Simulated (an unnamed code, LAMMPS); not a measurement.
# Liquid Li2CO3 at 1100 K (114 atoms), the geometry as built

This is the geometry as built. Method: Kohn-Sham DFT, r2SCAN, PAW (set soft_2), plane waves (unnamed code); cutoff 500 eV, Γ point, fermi-dirac smearing of 0.025 eV; density 1.79 g/cm³.

Extended XYZ; positions in Å, forces in eV/Å:

```xyz
114
Lattice="10.916 0.000 0.000 0.000 10.916 0.000 0.000 0.000 10.916" Properties=species:S:1:pos:R:3:forces:R:3 pbc="T T T"
C 9.770 7.884 9.137 0.844 -6.223 -4.923
O 10.378 7.450 8.099 2.517 -1.193 -0.822
O 9.300 8.926 9.115 -2.308 14.160 -0.052
O 9.162 7.133 9.889 -1.312 -6.430 5.742
C 10.606 1.097 7.747 3.347 -0.302 -2.495
O 10.697 1.792 6.675 1.724 0.925 -1.978
O 9.543 1.254 8.343 -3.659 -0.149 3.503
O 0.693 0.381 8.071 -0.275 -1.057 1.124
C 2.582 7.884 10.083 0.068 2.995 -1.646
O 3.794 8.112 10.370 3.262 -1.493 1.619
O 2.055 6.796 9.904 -0.667 -3.373 0.609
O 1.994 8.971 9.801 -2.390 1.672 -0.030
C 4.432 9.748 3.129 -0.840 -7.062 5.286
O 5.067 9.702 4.282 -0.123 0.550 -1.130
O 4.440 10.679 2.389 0.375 5.817 -3.490
O 3.653 8.703 2.796 1.069 0.546 -0.636
C 2.031 7.513 5.875 -2.466 5.148 -3.408
O 1.081 7.602 4.987 -2.357 -1.588 0.266
O 2.102 8.297 6.855 -1.378 1.044 3.967
O 3.114 7.274 5.375 6.662 -4.392 -1.534
C 0.109 7.004 1.939 -1.586 0.198 -1.691
O 1.314 7.064 2.032 5.245 3.900 1.223
O 10.693 5.805 1.798 -4.184 -3.855 -0.325
O 10.180 7.968 1.862 -0.540 0.809 0.765
C 0.941 0.016 1.453 -3.240 8.502 -0.951
O 1.986 0.558 0.869 0.524 -2.930 -0.464
O 10.664 0.285 0.833 1.259 -2.909 -1.112
O 0.805 0.215 2.706 1.916 -2.827 1.788
C 4.466 4.102 0.354 3.460 2.366 0.584
O 4.238 3.884 10.085 -1.917 0.056 -3.662
O 4.919 3.146 1.064 -0.497 -2.066 1.940
O 4.728 5.336 0.770 -1.513 -0.312 -0.372
C 6.349 7.306 7.444 1.988 2.236 -0.903
O 5.962 8.403 6.855 -0.334 -1.741 0.905
O 5.843 6.896 8.542 -1.692 -0.320 1.070
O 7.440 6.687 7.088 -0.812 -0.508 0.017
C 4.784 2.807 5.726 -1.006 -0.872 -1.050
O 4.585 1.941 4.851 1.098 -1.723 -1.723
O 3.667 3.245 6.219 -0.387 1.738 2.494
O 5.930 3.227 6.102 -0.100 0.672 0.763
C 7.489 3.768 9.706 -1.308 0.680 4.542
O 7.662 4.788 10.490 1.149 0.779 0.365
O 7.318 2.652 10.228 1.232 -4.045 2.086
O 7.087 3.944 8.601 -1.182 1.426 -7.471
C 6.752 9.677 0.919 3.050 -3.551 -7.185
O 5.754 9.947 0.113 -0.142 3.058 1.739
O 6.858 8.339 0.988 0.205 1.059 2.841
O 7.965 10.299 0.782 -3.071 0.266 2.067
C 9.646 4.668 5.623 3.489 -0.798 2.904
O 10.803 5.139 5.893 2.039 -0.366 2.052
O 8.999 3.877 6.308 -1.915 -2.161 3.320
O 9.193 5.053 4.604 -3.959 3.185 -8.822
C 2.041 3.879 3.454 2.665 0.090 0.457
O 1.385 3.205 4.257 -2.921 0.077 4.384
O 2.246 3.273 2.407 0.714 -1.234 -5.197
O 2.798 4.965 3.633 -1.832 -0.692 1.303
C 8.495 2.116 3.097 -1.200 5.420 2.014
O 8.830 3.175 2.512 -2.254 5.965 -4.473
O 9.495 1.528 3.274 7.239 -9.474 1.860
O 7.494 2.092 3.852 -3.331 -1.714 0.175
C 0.582 3.918 9.615 2.646 4.212 -3.142
O 1.486 4.035 8.607 -0.748 -2.388 0.392
O 0.855 3.725 10.778 3.061 -3.659 4.384
O 10.461 4.568 9.436 -4.938 0.754 -2.343
C 4.188 0.614 8.275 0.608 0.930 -2.824
O 3.366 0.857 9.159 -1.339 0.661 3.158
O 5.291 1.245 8.109 0.864 -0.269 0.601
O 3.744 10.773 7.300 0.163 -1.178 -0.631
C 9.240 9.352 4.667 -2.644 1.067 1.558
O 10.279 10.042 4.662 2.162 1.202 -1.944
O 8.271 9.353 3.803 0.740 0.070 -2.878
O 8.944 8.804 5.734 -0.533 -2.609 3.618
C 6.498 5.824 3.375 -5.494 -3.240 6.921
O 5.608 4.873 3.542 -1.156 -1.145 -0.904
O 6.731 6.418 4.417 0.468 4.238 3.842
O 7.190 5.923 2.450 5.582 0.936 -9.184
Li 0.225 9.027 3.260 0.836 0.121 0.752
Li 2.718 1.427 6.713 0.421 -0.120 -0.037
Li 5.941 0.774 4.230 0.054 0.025 -0.158
Li 8.823 8.508 0.333 0.036 0.184 -0.771
Li 2.742 0.649 2.749 0.266 0.569 -0.340
Li 9.361 5.507 10.745 0.616 -0.270 -0.348
Li 7.527 6.066 9.084 0.343 0.442 -0.048
Li 5.764 1.200 0.328 -0.214 0.267 -0.288
Li 4.447 5.923 9.411 -0.303 -0.013 0.671
Li 9.240 6.768 6.498 0.369 0.957 0.035
Li 1.561 5.802 0.736 0.255 -0.969 -0.566
Li 4.998 7.286 0.945 0.188 -0.299 -0.058
Li 9.217 10.575 2.327 -0.046 0.541 0.318
Li 0.993 10.398 10.137 -0.450 0.512 -0.110
Li 5.097 3.167 7.957 -0.025 -0.290 0.701
Li 8.975 5.444 2.481 -0.109 -1.347 0.580
Li 9.885 3.147 7.801 -0.383 1.156 -0.121
Li 9.146 1.128 10.368 -0.154 -0.315 0.213
Li 4.103 3.878 2.795 1.148 0.080 -0.720
Li 10.232 9.488 7.153 -0.087 -1.171 -0.060
Li 3.631 9.599 0.837 0.108 0.170 0.069
Li 5.209 9.195 9.306 0.021 -0.653 0.088
Li 7.977 7.831 2.460 -0.311 0.120 0.821
Li 6.667 8.336 5.044 0.323 0.009 -0.118
Li 4.147 5.056 5.080 -0.092 0.434 -0.181
Li 2.379 2.230 10.380 0.360 0.269 -0.031
Li 0.130 2.598 2.267 -0.407 0.068 -0.065
Li 0.911 6.115 8.434 -0.550 -0.005 -0.199
Li 0.236 1.208 4.604 -1.191 -0.284 -0.307
Li 2.245 9.875 8.144 -0.261 -0.394 -0.568
Li 7.595 1.506 7.419 -0.390 0.386 0.142
Li 3.000 6.803 3.544 -0.369 1.115 -0.096
Li 0.274 5.850 3.969 0.278 0.048 1.396
Li 7.562 3.976 4.088 -0.202 -0.334 0.243
Li 3.932 8.950 6.206 0.511 -0.162 -0.233
Li 6.602 3.805 0.735 0.663 0.430 1.267
Li 1.112 3.381 6.456 -0.156 1.244 -0.305
Li 6.779 4.784 6.896 1.022 -0.085 -0.428
```

The force components of 2.5 eV/Å r.m.s. hold both thermal displacement and the mismatch between the potential that made the cell and DFT. The network of bonds at the start is that of the classical potential that made the cell, and needn't be the one that DFT or experiment would give. Only the Γ point is sampled, in a cell whose shortest periodic width is 11 Å.

The r.m.s. force component is 2.51 eV/Å; the longest force, 14.3 eV/Å, acts on O3.

The run (unnamed code, SCF, r2SCAN, Li2CO3, 114 atoms, k-mesh 1×1×1, cutoff 500 eV) took 44 s on 4 threads of Arm Neoverse V1, shared host.

[Logs are printed without paths, hosts, clocks, repeated set-up lines and the standing remarks that a program may print on its own settings, such as how far it seeks lower states.]

[Hosts, paths, dates, database ids (printed as entryN), source tags and the programs' standing remarks are cut or masked in the printed files.]
